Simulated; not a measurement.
# GeCl2 (built on the sites of a database entry of GeI2): a soft mode frozen in

Aim: this structure of GeCl2 (built on the sites of a database entry of GeI2) is to be tested for unstable modes, and one is followed downhill.

Main program and level: unnamed code; DFT PBEsol, scalar-relativistic, plane waves, PAW.

This is a report of a sequence of runs, with most program output left out.

The structure was built from a prototype and need not be the compound's stable phase.

## (1) The structure

It takes space group P-6m2 (No. 187, hexagonal). The conventional cell has a = 3.702 Å, b = 3.702 Å, c = 7.364 Å, α = 90.00°, β = 90.00°, γ = 120.00°. Nearest to Ge lie 6 Cl at 2.69 Å. Cl has 3 Ge at 2.69 Å nearest. Farther neighbours and most contacts between anions are not listed.

## (2) Phonons on a q mesh

The cell comes from relaxations at this level that are not shown. The mesh has a single point along some directions, so zone-edge points there are not solved. Linear response on a 3×3×1 q mesh gives force constants as far as a supercell of that size would, and the tensors from the zone-centre run are typed in so that the long-range dipole term is interpolated apart.

Contents of input.yaml:

```yaml
crystal:
  lattice:
    - [3.7024191924, 3.0466e-06, 0.0]
    - [-1.8512122346, 3.2063875528, 0.0]
    - [0.0, 0.0, 7.3641441205]
  atoms:
    - { symbol: Ge, position: [0.0, 0.0, 0.0] }
    - { symbol: Cl, position: [0.3333333333, 0.6666666667, 0.2215511857] }
    - { symbol: Cl, position: [0.3333333333, 0.6666666667, 0.7784488143] }
kpoints:
  mp_grid: { grid: [6, 6, 4] }
hamiltonian:
  xc: pbesol
scf:
  occupations: { method: fixed }
output:
  eigenvalues: true
phonons:
  method: dfpt
  qmesh: [3, 3, 1]
  temperatures: { t_max: 1000, t_step: 50 }
  qpath:
    path:
      - [[0.0, 0.0, 0.0], [0.5, 0.0, 0.0], [0.33333333, 0.33333333, 0.0], [0.0, 0.0, 0.0], [0.0, 0.0, 0.5], [0.5, 0.0, 0.5], [0.33333333, 0.33333333, 0.5], [0.0, 0.0, 0.5]]
      - [[0.5, 0.0, 0.5], [0.5, 0.0, 0.0]]
      - [[0.33333333, 0.33333333, 0.5], [0.33333333, 0.33333333, 0.0]]
    npoints: 10
  non_analytic_term:
    high_frequency_dielectric_tensor: [[4.6112, 0.0, 0.0], [0.0, 4.6112, 0.0], [0.0, 0.0, 2.7411]]
    born_effective_charges:
      - { species: Ge, tensor: [[3.5502, 0.0, 0.0], [0.0, 3.5502, 0.0], [0.0, 0.0, 1.334]] }
      - { species: Cl, tensor: [[-1.7751, 0.0, 0.0], [0.0, -1.7751, 0.0], [0.0, 0.0, -0.667]] }
      - { species: Cl, tensor: [[-1.7751, 0.0, 0.0], [0.0, -1.7751, 0.0], [0.0, 0.0, -0.667]] }
    source: "zone-centre run at this cell"
```

Started as:

```
$ dft run input.yaml --threads 4 --pin off --max-ram 7168MiB --backend cpu --events-out ev --progress --plain --runs-dir out
```

Elapsed: 53 s, on 4 threads of Arm Neoverse V1, shared host; peak memory 0.82 GiB.

This step gave:

```
gap on the k-mesh                                             : 2.638 eV
volume per atom                                               : 29.14 Å³
sum-rule residual before enforcement                          : 2.06e-4 eV/Å²
point group                                                   : -6m2
highest optical mode at the zone centre (no LO-TO term)       : 266.1 cm⁻¹
lowest optical zone-centre mode                               : 82.32 cm⁻¹
lowest mode on the q mesh (acoustic modes at Γ apart)         : -116.6 cm⁻¹
highest frequency at a solved wavevector (no LO-TO term at Γ) : 266.1 cm⁻¹
```

Frequencies (cm⁻¹) solved at each irreducible wavevector; negative means imaginary. Frequencies by wavevector, by row:

```csv
q in reciprocal lattice units,star,mode 1,mode 2,mode 3,mode 4,mode 5,mode 6,mode 7,mode 8,mode 9
0 0 0,1,0,0,0,82.3,82.3,103.3,103.3,231.7,266.1
0 0.3333 0,6,-43.6,12.6,65.7,77.1,109.6,119.3,196.9,198.5,230.8
0.3333 0.3333 0,2,-116.6,-40.4,58.6,114.8,127.3,150.7,172.7,179.6,220.9
```

Symmetry leaves 3 wavevectors to solve. The lowest mode among them, the acoustic zeros apart, lies at q = (0.333, 0.333, 0) and is imaginary, 116.6i cm⁻¹, so the energy falls along it.

## (3) The mode frozen in, largest atomic shift 0 Å

The mode followed lies at q = (0.333, 0.333, 0) with frequency 116.6i cm⁻¹, the softest among the wavevectors solved. At small amplitude the distorted cell has space group no. 150 by a symmetry search on the positions. The undistorted cell that holds it gives the zero of energy on the same k mesh.

System of this step: GeCl2 (built on the sites of a database entry of GeI2). The structure is hexagonal, space group P-6m2 (No. 187). Conventional cell: a = 3.702 Å, b = 3.702 Å, c = 7.364 Å, α = 90.00°, β = 90.00°, γ = 120.00°. Nearest to Ge lie 6 Cl at 2.69 Å. Nearest to Cl lie 3 Ge at 2.69 Å. Farther neighbours and most contacts between anions are not listed.

Contents of input.yaml:

```yaml
crystal:
  lattice:
    - [5.2768e-06, -6.4127781522, 0.0]
    - [-5.5536261502, -3.2063936459, 0.0]
    - [0.0, 0.0, -7.3641441205]
  atoms:
    - { symbol: Ge, position: [0.0, 0.0, 0.0] }
    - { symbol: Ge, position: [0.6666666667, 0.6666666667, 0.0] }
    - { symbol: Ge, position: [0.3333333333, 0.3333333333, 0.0] }
    - { symbol: Cl, position: [0.3333333333, 0.6666666667, 0.7784488143] }
    - { symbol: Cl, position: [1.0, 0.3333333333, 0.7784488143] }
    - { symbol: Cl, position: [0.6666666667, 0.0, 0.7784488143] }
    - { symbol: Cl, position: [0.3333333333, 0.6666666667, 0.2215511857] }
    - { symbol: Cl, position: [1.0, 0.3333333333, 0.2215511857] }
    - { symbol: Cl, position: [0.6666666667, 0.0, 0.2215511857] }
kpoints:
  mp_grid: { grid: [6, 6, 4] }
hamiltonian:
  xc: pbesol
scf:
  occupations: { method: gaussian, width: 0.02 }
output:
  forces: true
  stress: true
  eigenvalues: true
```

Run time: 5.6 s. Hardware: 4 threads; peak memory 0.68 GiB.

This step gave:

```yaml
pressure: 1.81e-4 GPa
gap_on_the_k_mesh: 2.617 eV
energy_from_the_undistorted_cell: 0 meV/atom
```

At this level the gap is 2.62 eV on the k-mesh of the self-consistent run, which can miss the band edges.

## (4) The mode frozen in, largest atomic shift 0.22 Å

The atoms are moved along the unstable eigenvector, the largest shift by 0.22 Å, with the cell fixed.

Contents of input.yaml:

```yaml
crystal:
  lattice:
    - [5.2768e-06, -6.4127781522, 0.0]
    - [-5.5536261502, -3.2063936459, 0.0]
    - [0.0, 0.0, -7.3641441205]
  atoms:
    - { symbol: Ge, position: [0.0, 0.0, 0.0298739889] }
    - { symbol: Ge, position: [0.6666666667, 0.6666666667, -0.0298744832] }
    - { symbol: Ge, position: [0.3333333333, 0.3333333333, 4.943e-07] }
    - { symbol: Cl, position: [0.3669943922, 0.6498360901, 0.7784488679] }
    - { symbol: Cl, position: [0.9831704197, 0.3669943922, 0.7784487608] }
    - { symbol: Cl, position: [0.6498364092, -0.0168310928, 0.7784488143] }
    - { symbol: Cl, position: [0.2996722745, 0.6834972432, 0.2215512392] }
    - { symbol: Cl, position: [1.0168295803, 0.2996722745, 0.2215511321] }
    - { symbol: Cl, position: [0.6834969241, 0.0168310928, 0.2215511857] }
kpoints:
  mp_grid: { grid: [6, 6, 4] }
hamiltonian:
  xc: pbesol
scf:
  occupations: { method: gaussian, width: 0.02 }
output:
  forces: true
  stress: true
  eigenvalues: true
```

Elapsed: 6.5 s, on 4 threads; peak memory 0.66 GiB; 25 s of CPU time.

This step gave:

| Property | Result |
| --- | --- |
| pressure | 1.410 GPa |
| gap on the k-mesh | 2.731 eV |
| energy from the undistorted cell | -23.99 meV/atom |

The energy, extrapolated to zero smearing, is -23.99 meV/atom against the undistorted cell.

The run ends at a pressure of 1.41 GPa, with forces up to 0.34 eV/Å.

## (5) Energy along the mode, all amplitudes (two of the runs are shown above)

An imaginary frequency means negative curvature, so the energy should fall and then rise again as anharmonic terms take over.

This step gave:

| Property | Result |
| --- | --- |
| depth at the lowest point sampled | 23.99 meV/atom |
| largest atomic shift at that point | 0.22 Å |

Energy from the parent against largest atomic shift:

```csv
largest atomic shift (Å),energy from the parent (meV/atom)
0.000,0
0.040,-1.31
0.080,-5.02
0.140,-13.6
0.220,-24.0
0.320,-14.9
0.450,93.0
```

Displacement at unit largest shift by atom:

```csv
atom,x (Å),y (Å),z (Å),size
Ge1,0.00,0.00,-1.00,1.00
Ge2,0.00,0.00,1.00,1.00
Ge3,0.00,0.00,0.00,0.00
Cl4,0.42,-0.74,0.00,0.85
Cl5,-0.85,0.00,0.00,0.85
Cl6,0.42,0.74,0.00,0.85
Cl7,-0.42,0.74,0.00,0.85
Cl8,0.85,0.00,0.00,0.85
Cl9,-0.42,-0.74,0.00,0.85
```

The lowest of the steps tried is at 0.22 Å, 24.0 meV/atom below the parent; the bottom of the well need not coincide with a step.

## (6) Relaxing from the distorted cell

Starting from the lowest point found, all atoms and the cell are let go, so that strain and other modes of the same symmetry can join in.

Changes to input.yaml since step 4:

```diff
@@ -20,3 +20,3 @@
 scf:
-  occupations: { method: gaussian, width: 0.02 }
+  occupations: { method: fixed }
 output:
@@ -25 +25,6 @@
   eigenvalues: true
+relax:
+  adjacent_minimum: "off"
+  f_tol: 0.002
+  max_steps: 120
+  cell: { stress_tol: 0.03 }
```

Elapsed: 3 min, on 4 threads; peak memory 0.75 GiB.

Step by step:

```csv
step,energy less that of the first step (eV),largest force component (eV/Å),pressure (GPa),volume (Å³)
1,0.0000,0.2373,1.41,262.27
2,-0.1631,0.7648,-1.35,270.77
3,-0.2529,0.5814,-1.02,278.57
4,-0.3629,0.3431,-0.68,294.20
5,-0.5245,0.1921,-0.03,301.19
6,-0.6296,0.0654,-0.05,309.20
7,-0.6704,0.1305,-0.47,315.34
8,-0.6823,0.0319,-0.23,305.84
9,-0.6850,0.0470,0.17,287.46
10,-0.6884,0.0661,0.21,284.07
11,-0.6896,0.0158,-0.12,293.97
12,-0.6907,0.0136,0.02,289.28
13,-0.6908,0.0127,0.03,288.77
14,-0.6909,0.0066,0.02,287.92
15,-0.6910,0.0030,0.01,287.12
16,-0.6910,0.0020,0.00,286.79
17*,-0.7022,0.0025,0.09,286.79
18,-0.7029,0.0068,0.01,289.57
19,-0.7029,0.0025,-0.01,290.00
20,-0.7029,0.0016,0.00,289.98
21*,-0.7030,0.0016,0.00,289.98
```

Relaxation steps marked * repeat the geometry before them on a plane-wave basis chosen anew for their cell, so energy and pressure can jump there.

Forces are held to the 6 operations that the run works with; a distortion that breaks them can't arise in this run.

```csv
"conventional cell, symmetrised",before,after,change
a (Å),6.413,7.096,+10.6 %
b (Å),6.413,7.096,+10.6 %
c (Å),7.364,6.651,-9.7 %
volume (Å³/atom),29.14,32.22,+10.6 %
```

The atoms that moved most (Å, as changes of fractional coordinates times the final cell):

```csv
atom,dx,dy,dz,length
Cl8,0.871,-0.495,-0.062,1.004
Cl7,-0.007,1.002,-0.062,1.004
Cl6,0.007,1.002,0.062,1.004
Cl4,0.864,-0.507,0.062,1.004
Cl9,-0.864,-0.507,-0.062,1.004
Cl5,-0.871,-0.495,0.062,1.004
```

The relaxed structure:

```
Ge Cl
1.0
     0.00001   -7.09561    0.00000
    -6.14497   -3.54781    0.00000
     0.00000    0.00000   -6.65060
Ge Cl
3 6
Direct
  0.00000 0.00000 0.02990
  0.66667 0.66667 0.97010
  0.33333 0.33333 0.00000
  0.50880 0.50918 0.76920
  0.98201 0.50880 0.76920
  0.50918 0.98201 0.76920
  0.15786 0.68466 0.23080
  0.15748 0.15786 0.23080
  0.68466 0.15748 0.23080
```

This step gave:

```
pressure          : -0.003546 GPa
gap on the k-mesh : 2.348 eV
volume per atom   : 32.22 Å³
```

The distorted start has space group P321; the relaxation ends in P-3m1.

## (7) Outcome

```
unstable mode of the parent                                                      : q = (0.333, 0.333, 0), 117i cm⁻¹
depth at the lowest point sampled                                                : 24.0 meV/atom
largest atomic shift at that point                                               : 0.22 Å
space group reached (within 0.01 Å)                                              : P-3m1
energy gained over the parent (first relaxation, on the mesh of the frozen mode) : 102 meV/atom
volume per atom, phase reached                                                   : 32.2 Å³
gap on the k-mesh, phase reached                                                 : 2.35 eV
```

**Reading.** Along this mode the structure falls into P-3m1, 102 meV/atom below the parent. At the parent's cell the well is 23.99 meV/atom deep on the steps tried, with its lowest point at a shift of 0.22 Å. Relaxing atoms and cell changes the gain by +78.11 meV/atom against the lowest step (energies at zero smearing). Most of the total comes from this relaxation. The modes of the phase reached were not computed on this path. Of the 2 patterns followed to their end from this parent, this one reaches the lowest energy. Each path keeps the symmetry of its pattern, so a lower phase may lie along a pattern not tried. The q mesh is too sparse to interpolate, so only the solved wavevectors are given. The program warns that the interpolation holds no quadrupole term, so branches close to Γ can be off in this crystal. The volume moved by more than a tenth on the k mesh of the start, so the energy gain is rough. The starting cell was built on a prototype and not taken from a measurement, so the phase need not exist.

[Logs are printed without paths, hosts, clocks, repeated set-up lines and the standing remarks that a program may print on its own settings, such as how far it seeks lower states.]

[Hosts, paths, dates, database ids (printed as entryN), source tags and the programs' standing remarks are cut or masked in the printed files.]
